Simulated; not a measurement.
Records of electronic-structure calculations.

```
! title: A hypothetical structure for Zr2Fe3Rh
! method: DFT, PBE, plane-wave PAW, files of the set soft_1, scalar-relativistic, ferromagnetic start, cell and ions relaxed at zero pressure; PAW set soft_1
! program: unnamed code
! settings: cutoff 420 eV, 7×7×7 k-mesh, Fermi-Dirac occupations, smearing width 0.05 eV, collinear spin, PAW set soft 1, starting moments 0.6 0 0 3 3 3 μB
! cost: 1 run, 77 s in all on 4 threads of Arm Neoverse V1, shared host (the runs of this entry)
! notes: The run is spin-polarised, with a total moment of 4.88 μB a cell (absolute 7.42).
! space group, relaxed: R-3m
! conventional cell: a = 4.940, b = 4.940, c = 12.840 Å; α = 90.0°, β = 90.0°, γ = 120.0°
! volume per atom: 15.08 Å³ (guess 14.34)
! total moment: 4.88 μB in the cell of 6 atoms
CELL_PARAMETERS angstrom
2.47005 1.42609 4.27988
-2.47005 1.42609 4.27988
0.00000 -2.85217 4.27988
ATOMIC_POSITIONS crystal
Rh 0.50000 0.50000 0.50000
Zr 0.87879 0.87879 0.87879
Zr 0.12121 0.12121 0.12121
Fe 0.50000 0.50000 0.00000
Fe 0.50000 0.00000 0.50000
Fe 0.00000 0.50000 0.50000
```

[Logs are printed without paths, hosts, clocks, repeated set-up lines and the standing remarks that a program may print on its own settings, such as how far it seeks lower states.]

[Hosts, paths, dates, database ids (printed as entryN), source tags and the programs' standing remarks are cut or masked in the printed files.]
